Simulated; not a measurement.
# Stretching the linear Be chain

Aim: how do moment and conductance of the linear Be chain follow its length?

Main program and level: unnamed code; DFT PBE, plane waves, PAW; relaxation of a chain's period, in the first sound run; inputs show where later runs differ.

**1. The starting structure**

The cell holds 1 atom: 1 Be. Its edges and angles: a = 7.500 Å, b = 7.500 Å, c = 1.786 Å, α = 90.0°, β = 90.0°, γ = 90.0°. Vacuum lies along a and b. The structure's axis is c.

**2. Relaxation of atoms and period**

Band widths follow the bond lengths, so the chain is relaxed first. The atoms and the third cell vector are free; the box across stays fixed as vacuum. Moments are seeded so that a magnetic state can form if it lies lower. A Fermi-Dirac smearing is set since the result may be a metal. The pressure printed is a third of the stress's trace over the whole box, vacuum included; only the stress along the axis is relaxed.

File input.yaml:

```yaml
crystal:
  lattice:
    - [7.5, 0.0, 0.0]
    - [0.0, 7.5, 0.0]
    - [0.0, 0.0, 1.7856]
  atoms:
    - { symbol: Be, position: [0.5, 0.5, 0.0], spin: 0.5 }
magnetization:
  spin_polarized: true
kpoints:
  mp_grid: { grid: [1, 1, 45] }
scf:
  occupations: { method: fermi_dirac, width: 0.05 }
hamiltonian:
  xc: pbe
relax:
  cell: { fix: [a, b, alpha, beta, gamma] }
  max_steps: 60
```

Launch:

```console
dft run input.yaml --threads 4 --pin off --max-ram 8192MiB --backend cpu --events-out ev --progress --plain --runs-dir out
```

Numbers of over 12 decimals in the logs are rounded to 6 here.

What it wrote:

```text
Engine: dft, aarch64-unknown-linux-gnu
Pseudopotentials: kind: paw
Pseudopotential: Be, paw, valence charge 2, recommended cutoff 420 eV (normal), Be.paw
Functional definition: PBE
  parameter kappa = 0.804
  parameter beta = 0.066725
  exchange = pbe_x(kappa = kappa, mu = beta*pi^2/3)
  correlation = pbe_c(beta = beta)
Crystal: 1 atoms, lattice volume = 100.440 Å³
Basis set: ecut = 420 eV, 1925 PW (Γ), exchange–correlation on 108×108×24 points (8 copies of the dense FFT grid, shifted against one another)
Bands: 6, of which v1, the nominal top of the filled ones, is band 1 counted from 1 (0 counted from 0)
Symmetry: 16 space group operations
Space group: P4/mmm (ITA 123), of the structure as read, at distance tolerance 4.6e-5 Å
Magnetic group: BNS 123.339 (UNI 999), of the structure as read, at distance tolerance 4.6e-5 Å
k-points: 23 of 45
Non-local potential: Be, projectors of the file, l = 0: 2, l = 1: 2, l = 2: 1
PAW form: soft (Blöchl's): semilocal exchange-correlation on the pseudo side does not see the compensation charge
PAW one-centre angular grid: Be, 110 points (default); XC on 64 Gauss nodes
Initial density: superposition of atomic densities (neutral atoms: chi_scale 0, normalization atom)
Starting moments: Σ|m| = 0.5 μB on 1 of 1 site
Initial wavefunctions: pseudopotential atomic-orbital guess
Functional: x = pbe(κ = 0.804, μ = 0.219515), c = pbe(β = 0.066725)
SCF iter   1: F=—  HF=-90.398070 eV  |F-HF|=—  |Δ(HF+E_count)|=         —  Δρ=2.21e-2 (↑1.75e-2 ↓2.21e-2)  dr2=2.02e0  dr2_m=3.43e-2  M=0.004 μB ∫|m|=0.012 μB  β_m=0.30  ethr=3.10e-3  ⟨swp⟩=5.9  Hψ=3083  notcnv=0
preconditioner: auto → none  [insulator: Δε(μ)=0.378 eV  Ē_g=9.934 eV  σ=0.050 eV  W_gap=0.95  n_scr=8 (ndim 8)  ℏωp=5.2 eV  f_vac=0.490  D(μ)=0.08/eV (n_scr^D=0)  ε∞_Penn≈1.3]
SCF iter   2: F=—  HF=-89.950311 eV  |F-HF|=—  |Δ(HF+E_count)|=   4.48e-1  Δρ=1.11e-2 (↑1.02e-2 ↓1.11e-2)  dr2=5.73e-1  dr2_m=7.03e-3  M=0.117 μB ∫|m|=0.117 μB  β_m=0.30  ethr=3.10e-3  ⟨swp⟩=2.5  Hψ=876  notcnv=0  defer=28
preconditioner: auto → LDOS  [metal: Δε(μ)=0.019 eV  Ē_g=9.163 eV  σ=0.050 eV  W_gap=0.09  n_scr=8 (ndim 8)  ℏωp=5.2 eV  f_vac=0.525  D(μ)=1.29/eV (n_scr^D=8)]
spin=Collinear: LDOS preconditioning applied to the charge; magnetization (m = ρ↑ − ρ↓) channel mixes plain (no charge-response kernel on spin).
SCF iter   3: F=—  HF=-89.830781 eV  |F-HF|=—  |Δ(HF+E_count)|=   1.20e-1  Δρ=3.84e-3 (↑2.91e-3 ↓3.84e-3)  dr2=7.64e-2  dr2_m=8.79e-4  M=0.364 μB ∫|m|=0.364 μB  β_m=1.00  ethr=3.10e-3  ⟨swp⟩=2.5  Hψ=516  notcnv=0  defer=28
SCF iter   4: F=—  HF=-89.813281 eV  |F-HF|=—  |Δ(HF+E_count)|=   1.75e-2  Δρ=2.35e-3 (↑2.35e-3 ↓7.82e-4)  dr2=3.58e-3  dr2_m=1.77e-3  M=0.360 μB ∫|m|=0.360 μB  β_m=1.00  ethr=3.10e-3  ⟨swp⟩=2.8  Hψ=444  notcnv=0  defer=28
SCF iter   5: F=—  HF=-89.819993 eV  |F-HF|=—  |Δ(HF+E_count)|=   6.71e-3  Δρ=1.61e-3 (↑6.78e-4 ↓1.61e-3)  dr2=2.90e-3  dr2_m=1.02e-3  M=0.405 μB ∫|m|=0.405 μB  β_m=1.00  ethr=1.79e-4  ⟨swp⟩=2.3  Hψ=519  notcnv=0  defer=33
SCF iter   6: F=—  HF=-89.821635 eV  |F-HF|=—  |Δ(HF+E_count)|=   1.64e-3  Δρ=1.03e-3 (↑3.94e-4 ↓1.03e-3)  dr2=1.19e-3  dr2_m=3.36e-4  M=0.427 μB ∫|m|=0.427 μB  β_m=1.00  ethr=1.45e-4  ⟨swp⟩=2.1  Hψ=374  notcnv=0  defer=33
SCF iter   7: F=—  HF=-89.822060 eV  |F-HF|=—  |Δ(HF+E_count)|=   4.24e-4  Δρ=4.29e-4 (↑4.29e-4 ↓1.16e-4)  dr2=2.75e-4  dr2_m=3.19e-5  M=0.429 μB ∫|m|=0.429 μB  β_m=1.00  ethr=5.93e-5  ⟨swp⟩=2.1  Hψ=484  notcnv=0  defer=33
SCF iter   8: F=—  HF=-89.821986 eV  |F-HF|=—  |Δ(HF+E_count)|=   7.35e-5  Δρ=2.81e-4 (↑2.81e-4 ↓1.15e-4)  dr2=1.98e-4  dr2_m=7.44e-6  M=0.431 μB ∫|m|=0.431 μB  β_m=0.30  ethr=1.38e-5  ⟨swp⟩=1.9  Hψ=293  notcnv=0  defer=33
Mixer restart at iter 8: flushing history
spin-set hold released at iteration 8 (site moments contracting): the magnetisation degrees of freedom join the quasi-Newton model from the next iteration; the mixer history was flushed
SCF iter   9: F=—  HF=-89.821925 eV  |F-HF|=—  |Δ(HF+E_count)|=   6.16e-5  Δρ=2.12e-4 (↑2.12e-4 ↓9.18e-5)  dr2=1.21e-4  dr2_m=3.96e-6  M=0.431 μB ∫|m|=0.431 μB  β_m=0.65  ethr=9.92e-6  ⟨swp⟩=1.4  Hψ=263  notcnv=0  defer=33
SCF iter  10: F=—  HF=-89.821849 eV  |F-HF|=—  |Δ(HF+E_count)|=   7.60e-5  Δρ=4.09e-5 (↑4.09e-5 ↓3.39e-5)  dr2=4.17e-6  dr2_m=9.90e-8  M=0.433 μB ∫|m|=0.433 μB  β_m=0.82  ethr=6.05e-6  ⟨swp⟩=2.0  Hψ=297  notcnv=0  defer=33
SCF iter  11: F=—  HF=-89.821608 eV  |F-HF|=—  |Δ(HF+E_count)|=   2.41e-4  Δρ=1.16e-5 (↑1.05e-5 ↓1.16e-5)  dr2=2.21e-7  dr2_m=4.87e-8  M=0.434 μB ∫|m|=0.434 μB  β_m=0.91  ethr=2.09e-7  ⟨swp⟩=2.0  Hψ=455  notcnv=0  defer=33
SCF iter  12: F=—  HF=-89.821608 eV  |F-HF|=—  |Δ(HF+E_count)|=   2.83e-7  Δρ=5.73e-6 (↑3.98e-6 ↓5.73e-6)  dr2=3.60e-8  dr2_m=8.84e-9  M=0.434 μB ∫|m|=0.434 μB  β_m=0.96  ethr=5.00e-9  ⟨swp⟩=3.7  Hψ=530  notcnv=0
SCF iter  13: F=—  HF=-89.821608 eV  |F-HF|=—  |Δ(HF+E_count)|=   5.81e-8  Δρ=1.00e-6 (↑4.52e-7 ↓1.00e-6)  dr2=9.09e-10  dr2_m=2.60e-10  M=0.434 μB ∫|m|=0.434 μB  β_m=0.98  ethr=1.80e-9  ⟨swp⟩=3.2  Hψ=505  notcnv=0
SCF iter  14: F=-89.821608 eV  HF=-89.821608 eV  |F-HF|=3.60e-11  |Δ(HF+E_count)|=   1.17e-9  Δρ=9.47e-8 (↑6.01e-8 ↓9.47e-8)  dr2=8.61e-12  dr2_m=4.07e-12  M=0.434 μB ∫|m|=0.434 μB  ethr=4.54e-11  ⟨swp⟩=2.8  Hψ=478  notcnv=0
SCF 1 converged in 14 iterations: F = -89.821608 eV  dr2 = 8.61e-12
  greatest PAW one-centre occupation: 0.578 electrons in one spin orbital (limit 2), on the Be atom at site 0 (counted from 0), in its partial waves of l = 1
relax step   1: F+E_penalty+E_count = -89.82160799 eV  Δ(F+E_penalty+E_count) = +0.000e0 eV  max|allowed force component| = 0.000e0 eV/Å  Δτ_max = 0.0000 Å  P = +3.324 GPa  Ω = 100.440 Å³  fix = [a, b, alpha, beta, gamma]  reactions: a -0.010, b -0.010 GPa  (14 SCF iters, dr2 threshold 1.00e-7 eV, accepted)
Crystal: 1 atoms, lattice volume = 105.336 Å³
Basis set: ecut = 420 eV, 2031 PW (Γ), exchange–correlation on 108×108×24 points (8 copies of the dense FFT grid, shifted against one another)
Initial density: handed on by an earlier stage of this run
Starting moments: Σ|m| = 0.5 μB on 1 of 1 site; this step starts from the density that it was given
Initial wavefunctions: those handed on with the density
iter 1 solved again at ethr=5.01e-4 eV; its pass at ethr=3.10e-3 eV (dr2=1.00e-2 eV) is discarded
SCF iter   1: F=—  HF=-90.074686 eV  |F-HF|=—  |Δ(HF+E_count)|=         —  Δρ=2.06e-3 (↑2.06e-3 ↓5.84e-4)  dr2=9.62e-3  dr2_m=7.95e-4  M=0.388 μB ∫|m|=0.388 μB  β_m=0.30  ethr=5.01e-4  ⟨swp⟩=1.0  Hψ=3500  notcnv=0
[...]
SCF iter  12: F=-90.243271 eV  HF=-90.243271 eV  |F-HF|=2.00e-12  |Δ(HF+E_count)|=  3.08e-10  Δρ=4.32e-8 (↑4.32e-8 ↓2.66e-8)  dr2=1.71e-12  dr2_m=1.02e-12  M=0.095 μB ∫|m|=0.095 μB  ethr=1.00e-12  ⟨swp⟩=1.0  Hψ=756  notcnv=0
SCF 3 converged in 12 iterations: F = -90.243271 eV  dr2 = 1.71e-12
  greatest PAW one-centre occupation: 0.463 electrons in one spin orbital (limit 2), on the Be atom at site 0 (counted from 0), in its partial waves of l = 0
relax step   3: F+E_penalty+E_count = -90.24327053 eV  Δ(F+E_penalty+E_count) = -1.676e-1 eV  max|allowed force component| = 0.000e0 eV/Å  Δτ_max = 0.0000 Å  P = +1.412 GPa  Ω = 110.233 Å³  energy of the carried Pulay correction = -2.129e-4 eV  fix = [a, b, alpha, beta, gamma]  reactions: a -0.064, b -0.064 GPa  (12 SCF iters, dr2 threshold 1.00e-7 eV, accepted)
[...]
relax step   4: F+E_penalty+E_count = -90.34524456 eV  Δ(F+E_penalty+E_count) = -1.020e-1 eV  max|allowed force component| = 0.000e0 eV/Å  Δτ_max = 0.0000 Å  P = +0.658 GPa  Ω = 115.255 Å³  energy of the carried Pulay correction = -3.177e-4 eV  fix = [a, b, alpha, beta, gamma]  reactions: a -0.087, b -0.087 GPa  (9 SCF iters, dr2 threshold 1.00e-7 eV, accepted)
[...]
relax step   5: F+E_penalty+E_count = -90.38177986 eV  Δ(F+E_penalty+E_count) = -3.654e-2 eV  max|allowed force component| = 0.000e0 eV/Å  Δτ_max = 0.0000 Å  P = +0.048 GPa  Ω = 120.122 Å³  energy of the carried Pulay correction = -4.167e-4 eV  fix = [a, b, alpha, beta, gamma]  reactions: a -0.095, b -0.095 GPa  (8 SCF iters, dr2 threshold 1.00e-7 eV, accepted)
[...]
relax step   6: F+E_penalty+E_count = -90.38281929 eV  Δ(F+E_penalty+E_count) = -1.039e-3 eV  max|allowed force component| = 0.000e0 eV/Å  Δτ_max = 0.0000 Å  P = -0.053 GPa  Ω = 121.048 Å³  energy of the carried Pulay correction = -4.352e-4 eV  fix = [a, b, alpha, beta, gamma]  reactions: a -0.096, b -0.096 GPa  (6 SCF iters, dr2 threshold 1.00e-7 eV, accepted)
[...]
relax step   7: F+E_penalty+E_count = -90.38494445 eV  Δ(F+E_penalty+E_count) = -2.125e-3 eV  max|allowed force component| = 0.000e0 eV/Å  Δτ_max = 0.0000 Å  P = -0.038 GPa  Ω = 121.048 Å³  fix = [a, b, alpha, beta, gamma]  reactions: a -0.091, b -0.091 GPa  stress off target by 6.68e-2 GPa on what of the cell is left free  SCF on the basis re-selected at this cell (its energy is not comparable with the rows above)  (5 SCF iters)
[...]
relax step   8: F+E_penalty+E_count = -90.38498598 eV  Δ(F+E_penalty+E_count) = -4.153e-5 eV  max|allowed force component| = 0.000e0 eV/Å  Δτ_max = 0.0000 Å  P = -0.059 GPa  Ω = 121.249 Å³  energy of the carried Pulay correction = -3.040e-6 eV  fix = [a, b, alpha, beta, gamma]  reactions: a -0.091, b -0.091 GPa  (6 SCF iters, dr2 threshold 1.11e-8 eV, accepted)
iter 1 solved again at ethr=1.03e-6 eV; its pass at ethr=3.10e-3 eV (dr2=2.05e-5 eV) is discarded
SCF iter   1: F=—  HF=-90.384990 eV  |F-HF|=—  |Δ(HF+E_count)|=         —  Δρ=3.86e-7 (↑3.82e-7 ↓3.86e-7)  dr2=9.51e-11  dr2_m=6.36e-14  M=-0.000 μB ∫|m|=0.000 μB  β_m=0.30  ethr=1.03e-6  ⟨swp⟩=2.4  Hψ=3428  notcnv=0
eigensolver tolerance schedule: the retry pair's looser diagonalisation over-reported the residual by 215752.82 of it (diagonalisation noise at an unbounded share of the residual, at the tolerance the schedule requests for it); recorded, not acted on — ethr = c·dr2/N_el stays at c = 1.0e-1
preconditioner: auto → none  [insulator: Δε(μ)=0.408 eV  Ē_g=7.047 eV  σ=0.050 eV  W_gap=0.96  n_scr=8 (ndim 8)  ℏωp=4.8 eV  f_vac=0.559  D(μ)=0.11/eV (n_scr^D=0)  ε∞_Penn≈1.5]
SCF iter   2: F=—  HF=-90.384990 eV  |F-HF|=—  |Δ(HF+E_count)|=   1.91e-8  Δρ=2.49e-7 (↑2.49e-7 ↓2.48e-7)  dr2=2.84e-11  dr2_m=3.70e-14  M=-0.000 μB ∫|m|=0.000 μB  β_m=0.36  ethr=4.76e-12  ⟨swp⟩=3.3  Hψ=408  notcnv=0
SCF iter   3: F=—  HF=-90.384990 eV  |F-HF|=—  |Δ(HF+E_count)|=   1.09e-8  Δρ=1.61e-7 (↑1.61e-7 ↓1.60e-7)  dr2=1.15e-11  dr2_m=2.08e-14  M=-0.000 μB ∫|m|=0.000 μB  β_m=0.67  ethr=1.00e-12  ⟨swp⟩=5.0  Hψ=622  notcnv=0
SCF iter   4: F=-90.384990 eV  HF=-90.384990 eV  |F-HF|=1.85e-12  |Δ(HF+E_count)|=   1.44e-8  Δρ=5.41e-9 (↑4.77e-9 ↓5.41e-9)  dr2=2.94e-14  dr2_m=1.11e-15  M=-0.000 μB ∫|m|=0.000 μB  ethr=1.00e-12  ⟨swp⟩=6.5  Hψ=740  notcnv=0
the starting moments were not kept: the SCF closed with an absolute magnetisation of 2.6e-8 μB, where they sum to 0.5 μB in size (1 site). That is at most 0.1 of that sum. Measured as dr2_m measures the in/out step, that magnetisation stands 2.0e-16 eV from none, at or under the dr2_threshold of 1.0e-11 eV: it is no larger than a step whose dr2_m would equal this threshold.
SCF 9 converged in 4 iterations: F = -90.384990 eV  dr2 = 2.94e-14
relax step   9: F+E_penalty+E_count = -90.38498971 eV  Δ(F+E_penalty+E_count) = -3.737e-6 eV  max|allowed force component| = 0.000e0 eV/Å  Δτ_max = 0.0000 Å  P = -0.059 GPa  Ω = 121.249 Å³  fix = [a, b, alpha, beta, gamma]  reactions: a -0.091, b -0.091 GPa  stress off target by 4.54e-3 GPa on what of the cell is left free  SCF on the basis re-selected at this cell (its energy is not comparable with the rows above)  (4 SCF iters)
basis re-selected at this cell: Δ(F+E_penalty+E_count) = -3.737e-6 eV, ΔP = +0.000 GPa vs the last step (what re-selecting the basis moved, of the pressure what is left beyond the Pulay correction that the steps carried, after the strain that the cell walked since its last selection, with what the two solves' SCF thresholds leave and, on support functions, any second-order correction that the steps lacked; it is no measure of the basis error at this ecutwfc). This SCF's stress stands 4.54e-3 GPa from its target on what of the cell is left free (relax.cell.stress_tol is 5.00e-2 GPa) and its largest allowed force component is 0.00e0 eV/Å (relax.f_tol is 1.00e-2 eV/Å): [rest of the remark cut]
SCF converged after 4 iterations
Magnetization: -0.0000 μB (1.0000 up, 1.0000 down)
Absolute magnetization: 0.0000 μB (∫|ρ↑−ρ↓|, with the PAW one-centre terms)
Spin contamination: 0.0000 ħ² per cell (⟨S²⟩ above its minimum at these occupations)
Per-site moments (μB) at R_I (Å): [(-6.337630675732297e-9, 0.889160)]
Free energy (F): -90.384990 eV
Harris-Foulkes:  -90.384990 eV  (|F-HF|=1.85e-12)
Internal energy: -90.383388 eV  (E = F + TS)
E sigma→0 (E₀):  -90.384189 eV
Entropy (-TS):   -0.001602 eV (-1.602 meV/atom)
Fermi energy:    -2.366432 eV
--- Per-component energies (eV) ---
  E_band       = -9.460112
  E_kinetic    = 15.191227
  E_local      = -48.256724  (includes V_loc(G=0)·N_el)
  E_nonlocal   = 5.845363
  E_hartree    = 18.012009
  E_xc         = -16.741741
  E_vxc        = -16.730265  (∫ρ·V_xc dr)
  E_paw        = -59.634336  (= ΣΔE_a)
  E_vpaw       = -1.533732  (= ΣTr[D̂ρ^β])
  E_aug_tail   = -0.000000  (compensation charges beyond the density's cutoff)
  E_ewald      = -4.799185
  E_smearing   = -0.001602  (= −TS)
  E_closure    = 0.000000  (closes the sum)
  Σ components = -90.384990   (vs F -90.384990, Δ=0.00e0)
--- Forces (eV/Å), atoms counted from 1 ---
  atom   1  Be     0.00000000     0.00000000     0.00000000
  max |Σ_I F_I| component: 1.58e-30 eV/Å
--- Stress (GPa, compression-positive) ---
       -0.090937       0.000000       0.000000
        0.000000      -0.090937       0.000000
        0.000000       0.000000       0.004545
  P = ⅓ Tr σ = -0.0591 GPa (-0.591 kbar)
--- Relaxed structure (7 steps of the walk, 7 accepted, 2 SCFs on fresh bases) ---
  F+E_penalty+E_count = -90.38498971 eV   max|allowed force component| = 0.000e0 eV/Å   (the final SCF, on the basis selected at the relaxed cell)
  cell:  # Å, volume = 121.2491 Å³
    - [7.5, 0.0, 0.0]
    - [0.0, 7.5, 0.0]
    - [0.0, 0.0, 2.155539]
  atoms:
    - { symbol: Be, position: [0.5, 0.5, 0.0] }
```

It took 7.4 s on 4 threads of Arm Neoverse V1, shared host; peak memory 0.33 GiB; 26 s of CPU time.

The steps of the relaxation:

| step | energy less that of the first step (eV) | largest force component (eV/Å) | pressure (GPa) | volume (Å³) |
| --- | --- | --- | --- | --- |
| 1 | 0.0000 | 0.0000 | 3.32 | 100.44 |
| 2 | -0.2541 | 0.0000 | 2.24 | 105.34 |
| 3 | -0.4217 | 0.0000 | 1.41 | 110.23 |
| 4 | -0.5236 | 0.0000 | 0.66 | 115.25 |
| 5 | -0.5602 | 0.0000 | 0.05 | 120.12 |
| 6 | -0.5612 | 0.0000 | -0.05 | 121.05 |
| 7* | -0.5633 | 0.0000 | -0.04 | 121.05 |
| 8 | -0.5634 | 0.0000 | -0.06 | 121.25 |
| 9* | -0.5634 | 0.0000 | -0.06 | 121.25 |

Relaxation steps marked * repeat the geometry before them on a plane-wave basis chosen anew for their cell, so energy and pressure can jump there.

| cell as run | before | after | change |
| --- | --- | --- | --- |
| c (Å) | 1.786 | 2.156 | +20.7 % |

Final coordinates:

```
Be
1.0
     7.50000    0.00000    0.00000
     0.00000    7.50000    0.00000
     0.00000    0.00000    2.15554
Be
1
Direct
  0.50000 0.50000 0.00000
```

Numbers from this step:

| Item | Value |
| --- | --- |
| energy at zero smearing | -90.3842 eV |
| cell length along the wire | 2.156 Å |

The cell's length comes to 2.156 Å with no moment. That is +21 % against the start, more than a small adjustment.

The cell grew by 20.7 % in its periodic edges.

**3. At a set period, period over the relaxed period 0.88, k-mesh 1×1×43**

This step: DFT PBE, plane waves, PAW; channels and complex bands of a perfect chain.

The period is set to 0.88 times the relaxed one: shorter bonds widen the bands.

The cell differs from the one that the last finished run ended in (c 2.156 → 1.897 Å).

input.yaml, the sections that differ from step 2:

```yaml
crystal:
  lattice:
    - [7.5, 0.0, 0.0]
    - [0.0, 7.5, 0.0]
    - [0.0, 0.0, 1.8968741815]
  atoms:
    - { symbol: Be, position: [0.5, 0.5, 0.0], spin: 0.5 }
kpoints:
  mp_grid: { grid: [1, 1, 43] }
output:
  transmission:
    e_range: [-2, 2]
    de: 0.035
    kmesh: [1, 1]
    reduced_basis: true
    leads: [[0, 0]]
  stress: true
# magnetization, scf, hamiltonian: as in step 2
# relax: removed
```

What it wrote:

```text
[...]
Crystal: 1 atoms, lattice volume = 106.699 Å³
Basis set: ecut = 420 eV, 2055 PW (Γ)
Bands: 6, of which v1, the nominal top of the filled ones, is band 1 counted from 1 (0 counted from 0)
Symmetry: 16 space group operations
[...]
k-points: 22 of 43
[...]
Starting moments: Σ|m| = 0.5 μB on 1 of 1 site
[...]
SCF iter   1: F=—  HF=-90.596738 eV  |F-HF|=—  |Δ(HF+E_count)|=         —  Δρ=1.95e-2 (↑1.52e-2 ↓1.95e-2)  dr2=1.65e0  dr2_m=3.26e-2  M=0.001 μB ∫|m|=0.012 μB  β_m=0.30  ethr=3.10e-3  ⟨swp⟩=5.7  Hψ=2797  notcnv=0
[...]
SCF iter  12: F=-90.130264 eV  HF=-90.130264 eV  |F-HF|=4.24e-11  |Δ(HF+E_count)|=  4.98e-10  Δρ=1.92e-7 (↑9.84e-8 ↓1.92e-7)  dr2=1.80e-11  dr2_m=1.89e-11  M=0.259 μB ∫|m|=0.259 μB  ethr=3.01e-11  ⟨swp⟩=2.8  Hψ=449  notcnv=0
SCF 1 converged in 12 iterations: F = -90.130264 eV  dr2 = 1.80e-11
[...]
transmission: 6 of 36 steps passed
transmission: 9 of 36 steps passed
[...]
transmission: 36 of 36 steps passed
SCF converged after 12 iterations
Magnetization: 0.2593 μB (1.1296 up, 0.8704 down)
Absolute magnetization: 0.2593 μB (∫|ρ↑−ρ↓|, with the PAW one-centre terms)
[...]
Per-site moments (μB) at R_I (Å): [(0.078935, 0.782461)]
Free energy (F): -90.130264 eV
[...]
Internal energy: -90.119539 eV  (E = F + TS)
E sigma→0 (E₀):  -90.124902 eV
Entropy (-TS):   -0.010725 eV (-10.725 meV/atom)
Fermi energy:    -2.705586 eV
[...]
--- Stress (GPa, compression-positive) ---
       -0.036280       0.000000       0.000000
        0.000000      -0.036280       0.000000
        0.000000       0.000000       6.003693
  P = ⅓ Tr σ = 1.9770 GPa (19.770 kbar)
--- Band table (eV; the first three rows and the last of 44) ---
[...]
--- Transmission ---
  basis      : 497 plane waves across, 3 finite elements along
  points     : 1, standing for a mesh of 1 x 1
  filling    : by the input's occupations and mesh, since the crystals that have channels conduct as metals do. If one of these is a semiconductor, that mesh has misplaced its level
  energies   : 115 from -2.000000 to 1.990000 eV about the Fermi level, 0.035000 eV apart; the leads are filled to 0.000000 eV, and channels, transmission and decay are at -0.005000 eV
  crystal 0  : Be1, at the sites [0, 0], period 1.8969 Å: whole cells are its period
    offset         : up to 0.0000 Å between an atom of the period and one for which it stands
    filled         : 0.4 meV over the level at which it is neutral
    channels       : 2.000000e0 up, 1.000000e0 down
    conductance    : 1.9080e14 S/m² at 300 K; may be off by some 0.0 % by where its bands' edges are placed, 0.1 % from the distance to neutral
```

Wall time 13 s (4 threads); peak memory 0.36 GiB; 42 s of CPU time.

Numbers from this step:

```
energy at zero smearing                                   : -90.1249 eV
total moment                                              : 0.2593 μB
absolute moment                                           : 0.2593 μB
channels at the energy nearest the Fermi level, spin up   : 2
channels at the energy nearest the Fermi level, spin down : 1
conductance of the lead as this run defines it            : 1.385 G₀
band gap                                                  : 0 eV
```

Open channels of the lead against energy, zero at the Fermi level:

| energy (eV) | spin up | spin down |
| --- | --- | --- |
| -2.000 | 1 | 1 |
| -1.895 | 1 | 1 |
| -1.790 | 1 | 1 |
| -1.685 | 1 | 1 |
| -1.615 | 1 | 1 |
| -1.510 | 1 | 1 |
| -1.405 | 1 | 1 |
| -1.300 | 1 | 1 |
| -1.195 | 1 | 1 |
| -1.090 | 1 | 1 |
| -0.985 | 1 | 1 |
| -0.915 | 1 | 1 |
| -0.810 | 1 | 1 |
| -0.705 | 1 | 1 |
| -0.600 | 1 | 1 |
| -0.495 | 1 | 1 |
| -0.390 | 1 | 1 |
| -0.285 | 1 | 1 |
| -0.215 | 0 | 1 |
| -0.110 | 0 | 1 |
| -0.005 | 2 | 1 |
| 0.100 | 2 | 1 |
| 0.205 | 2 | 1 |
| 0.310 | 2 | 2 |
| 0.415 | 2 | 2 |
| 0.485 | 2 | 2 |
| 0.590 | 2 | 2 |
| 0.695 | 2 | 2 |
| 0.800 | 2 | 2 |
| 0.905 | 2 | 2 |
| 1.010 | 2 | 2 |
| 1.115 | 2 | 2 |
| 1.185 | 2 | 2 |
| 1.290 | 2 | 2 |
| 1.395 | 2 | 2 |
| 1.500 | 2 | 2 |
| 1.605 | 2 | 2 |
| 1.710 | 2 | 2 |
| 1.815 | 2 | 2 |
| 1.885 | 2 | 2 |

At the computed energy nearest the Fermi level there are 2 spin-up and 1 spin-down channels, and the thermal average gives 1.39 G₀.

[end of part 1 of 2]

[Logs are printed without paths, hosts, clocks, repeated set-up lines and the standing remarks that a program may print on its own settings, such as how far it seeks lower states.]

[Hosts, paths, dates, database ids (printed as entryN), source tags and the programs' standing remarks are cut or masked in the printed files.]
